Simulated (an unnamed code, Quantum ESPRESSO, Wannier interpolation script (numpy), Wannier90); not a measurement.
# Turning the moments of free-standing triangular Fe monolayer, spacing 2.52 A, part 2 of 2

Aim: see how the Hall vector of free-standing triangular Fe monolayer, spacing 2.52 A follows the direction of the moments.

unnamed code; PBEsol, plane waves, spinors with spin–orbit coupling; Wannier interpolation.

So far. Step 4 (Berry-phase sums): On the meshes from coarse to fine the spin Hall component z:xy at 300 K reads -0.426, -0.462 and -0.455 (hbar/e) e²/h. The last step changes it by about 1 %, so at the Fermi energy the sum has settled for this model. Step 5 (Self-consistent run, the unnamed code): The run ends ferromagnetic, in the typed pattern.

### Step 6. The Wannier set

Level of this step: PBEsol plane-wave DFT on spinors with spin-orbit coupling, norm-conserving fully relativistic potentials; Wannier functions (unnamed code).

The Wannier step is made anew for this run.

Trial orbitals: Fe 4s, Fe 4p and Fe 3d (18 spinor functions). The windows are counted from the Fermi energy of the run before: outer to 38.0 eV above it, frozen to 3.0 eV.

input.yaml reads:

```yaml
crystal:
  lattice:
    - [2.52, 0.0, 0.0]
    - [-1.26, 2.182384, 0.0]
    - [0.0, 0.0, 14.0]
  atoms:
    - { symbol: Fe, position: [0.0, 0.0, 0.5], spin: 2.8, spin_axis: [1.0, 0.0, 0.0] }
kpoints:
  mp_grid: { grid: [9, 9, 1] }
scf:
  occupations: { method: fermi_dirac, width: 0.05 }
  n_extra_bands: 12
  max_iter: 120
hamiltonian:
  xc: pbesol
  pseudopotentials: { kind: nc_fr }
magnetization:
  noncollinear: true
  spin_orbit: true
basis:
  ecutwfc: 980.0
checkpoint:
  read: ck
  post_process_only: true
output:
  wannier:
    kmesh: [6, 6, 1]
    projections:
      - { species: Fe, l: s, shell: 4 }
      - { species: Fe, l: p, shell: 4 }
      - { species: Fe, l: d, shell: 3 }
    seedname: w
    disentanglement:
      window: [-7.26, 36.91]
      frozen_window: [-7.26, 1.91]
      conv_tol: 1.0e-07
      mix: 1.0
    minimise: true
    conv_tol: 1.0e-05
    max_iter: 1500
    write_tb: true
    ahc: { kmesh: [24, 24, 1], sigma_tolerance_s_per_cm: 50.0 }
```

Command:

```
$ dft run input.yaml --threads 2 --pin off --max-ram 6144MiB --backend cpu --events-out ev --progress --plain --runs-dir out
```

Numbers of over 12 decimals in the logs are rounded to 6 here.

Log:

```text
[...]
Fe: the file doesn't list 4p, so it is added from the neutral free atom
[...]
Crystal: 1 atoms, lattice volume = 76.995 Å³
Basis set: ecut = 980 eV, 5387 PW (Γ)
Bands: 28, of which v1, the nominal top of the filled ones, is band 16 counted from 1 (15 counted from 0)
Symmetry: 4 space group operations + 4 with time reversal
[...]
k-points: 25 of 81
[...]
WARN: <dir> 128 periodic images of 108 elements of H(R) lie 4.88e-4 to 1.95e-3 Å beyond their element's nearest image, near the 9.77e-4 Å window within which an element is shared among its images; whether they share it moves the interpolated H(k) by 3.8e-3 eV (Frobenius norm, root mean square over the Brillouin zone); at the model's own mesh points H(k) does not change
[key lines of the parts left out:]
Magnetization: |M| = 2.9215 μB,  M = (+2.9215, +0.0000, -0.0000) μB
Free energy (F): -3404.903500 eV
Fermi energy:    -1.086233 eV
```

Run time: 2.2 min. Hardware: 2 threads of Arm Neoverse V2, shared host; peak memory 1.1 GiB.

Read from the output:

- gauge-invariant spread: 13.15 Å²
- total spread: 17.05 Å²
- line searches of the spread: 82
- subspace iterations: 38
- mean miss of frozen states between mesh points: 0.02545 eV

### Step 7. Interpolation on dense meshes

The script again builds its own model from the overlaps and sums it.

berry.in reads:

```
seed = w
model = projections
fermi_energy = -1.08623
temperature = 300
threads = 2
electrons = 8
moments = 2.768 0.000 -0.000
meshes = 72 72 1  162 162 1  240 240 1
reduce_mesh = true
outer_window = -7.26 36.80
frozen_window = -7.26 1.91
subspace_iterations = 15
spread_steps = 150
start = atomic
l_leaves_out = 2  # p shells of the metals
broadening = 0.1
plane = -0.5 -0.5 -0.0  1 0 0  0 1 0
plane_points = 61
node_window = 0.2
node_mesh = 14
tight_binding_limit = true
bands_file = bands.tsv
path = 0 0 0  0.5 -2e-09 0  0.33333333 0.33333333 0  0 0 0
check_window = 1.5
```

Command:

```
$ python berry.py berry.in
```

Log:

```text
Wannier interpolation of Berry-phase quantities

 bands 104, functions 18, k-points 36 (6 6 1), neighbours 8
 states in the outer window: 79 to 95; frozen: 10 to 14
 subspace: Omega_I = 13.0052 A^2 after 15 iterations; least singular value of the projections 8.25e-02; spread descent 150 steps; share on the trial orbitals 0.9559
 total spread 17.2657 A^2
   n      centre (A)                     spread (A^2)
   1   -0.1696   -0.1574    6.1723     1.2822
   2   -0.1658   -0.1509    6.1755     1.2610
   3   -0.1698   -0.1568    7.8281     1.2823
   4   -0.1513   -0.1471    7.8348     1.2628
   5    0.6059   -0.1110    6.9991     1.3419
   6    0.6106   -0.0998    6.9730     1.3199
[...]
sums are averaged over 8 operations of the point group (4 with time reversal)
 Fermi level of the model for 8 electrons at 300 K: -1.1088 eV (-23 meV from the typed one)

 bands on the path within 1.5 eV of the Fermi level: miss against the run's own, r.m.s. 28.8 meV, largest 248 meV (480 levels)
 model ready after 4 s

 anomalous Hall conductivity at the Fermi level (S/cm)
   mesh            T = 0: yz          zx          xy    |  T: yz          zx          xy       seconds   points summed
   72   72    1          1.9         0.0         0.0  |        -0.5         0.0         0.0       1.2      5184
  162  162    1         -0.5         0.0         0.0  |        -0.7         0.0         0.0       1.7      7056
  240  240    1         -1.4         0.0         0.0  |        -0.6         0.0         0.0       3.5     15156
 mesh 72 72 1: spin Hall z:xy x:yz y:zx     240.9       1.5       2.4; orbital     636.4    -553.0    -149.8; Nernst  -0.014   0.000   0.000
 mesh 162 162 1: spin Hall z:xy x:yz y:zx     291.0       1.5       1.3; orbital     638.4    -553.3    -154.2; Nernst  -0.015   0.000   0.000
 mesh 240 240 1: spin Hall z:xy x:yz y:zx     295.9       1.5       1.3; orbital     639.7    -553.5    -153.8; Nernst  -0.016   0.000   0.000
 without the off-diagonal position elements, mesh 162 162 1, at T:        -1.9         0.0         0.0
 largest part removed by the averaging on the shifted mesh 72 72 1 (noise of model and mesh): ahc 11, shc 33, ohc 201

 at the Fermi level, T = 300 K: states below 8.000, density of states 1.236 /eV a cell
 anomalous Nernst conductivity yz zx xy (A/(m K)):    -0.016     0.000     0.000
 plasma energies xx yy zz (eV):    3.880    3.888    0.000
 spin moment of the model (muB):    2.919    0.000    0.000
 orbital moment about the atoms (muB):   0.0789   0.0000   0.0000
 spin Hall conductivity ((hbar/e) S/cm); rows current, columns field
   x         0.0        0.0        0.0
             0.0        0.0        1.5
             0.0        7.7        0.0
   y         0.0        0.0        4.5
             0.0        0.0        0.0
             1.3        0.0        0.0
   z         0.0      295.9        0.0
          -283.4        0.0        0.0
             0.0        0.0        0.0
 orbital (atom-centred) Hall conductivity ((hbar/e) S/cm); rows current, columns field
   x         0.0        0.0        0.0
             0.0        0.0     -553.5
             0.0      124.6        0.0
   y         0.0        0.0      555.9
             0.0        0.0        0.0
          -153.8        0.0        0.0
   z         0.0      639.7        0.0
          -699.3        0.0        0.0
             0.0        0.0        0.0
[...]
curvature map on 61 x 61 points: largest |Omega| x y z (A^2)        4.5       12.0       36.5

 touching points of neighbouring bands within 0.2 eV: 0 found (0 s; the search isn't exhaustive)
    k (fractional)              lower band  E-EF (eV)  Chern number

 done after 12 s
```

The job ended after 13 s (2 threads; peak memory 0.28 GiB; 21 s of CPU time).

Counting electrons on the dense mesh moves the Fermi energy by -23 meV from the typed one; the mesh and smearing of the self-consistent run and the miss of the model all enter. All sums of the script use the moved value.

The model follows the run's bands within 1.5 eV of the Fermi energy to 29 meV r.m.s. and 248 meV at worst, inside the 50 and 400 meV that were set as limits.

The magnetic point group allows no Hall current in the plane, so the Hall and Nernst sums vanish at every filling.

### Step 8. The runs together

```tsv
run	Hall conductance, xy (e²/h)	miss along the path near the Fermi energy, r.m.s. (eV)	core-minutes
spin along (0.00, 0.00, 1.00)	-1.09	0.0281	-
spin along (1.00, 0.00, 0.00)	0	0.0288	5.9
```

### Step 9. Results

```
Hall conductance, xy, spin along (0.00, 0.00, 1.00) : -1.09 e²/h
Hall conductance, xy, spin along (1.00, 0.00, 0.00) : 0 e²/h
```

In words: The sheet's Hall conductance is -1.09 e²/h with the spin along the normal and 0 e²/h with it in the plane, where the symmetry of this direction forbids it at every filling. The key l_leaves_out is set in some of the runs alone, so the orbital Hall values in their logs rest on different operators. Some of the Wannier steps also ran the program's own minimisation, which isn't used in the sums. The free energy is lowest for spin along (0.00, 0.00, 1.00), by 0.66 meV a cell; on these meshes that difference is a rough guide at best. Only the intrinsic part is computed; wherever there are carriers, scattering adds side-jump and skew parts of either sign. The typed magnetic state was kept; it was not shown to be the lowest, and a real sample may order otherwise. The atoms were not relaxed.

[Logs and program files are shortened in this print: banners, set-up blocks, solver, clock and traceback lines can be left out without a mark of their own.]

[Logs are printed without paths, hosts, clocks, repeated set-up lines and the standing remarks that a program may print on its own settings, such as how far it seeks lower states.]

[Hosts, paths, dates, database ids (printed as entryN), source tags and the programs' standing remarks are cut or masked in the printed files.]

[Where a cell is said to come from a database of computed structures, the database is the Materials Project.]

[Lattice constants of own cells that a recipe calls measured were typed without a cited source.]

[This study's Quantum ESPRESSO runs used version 7.5.]
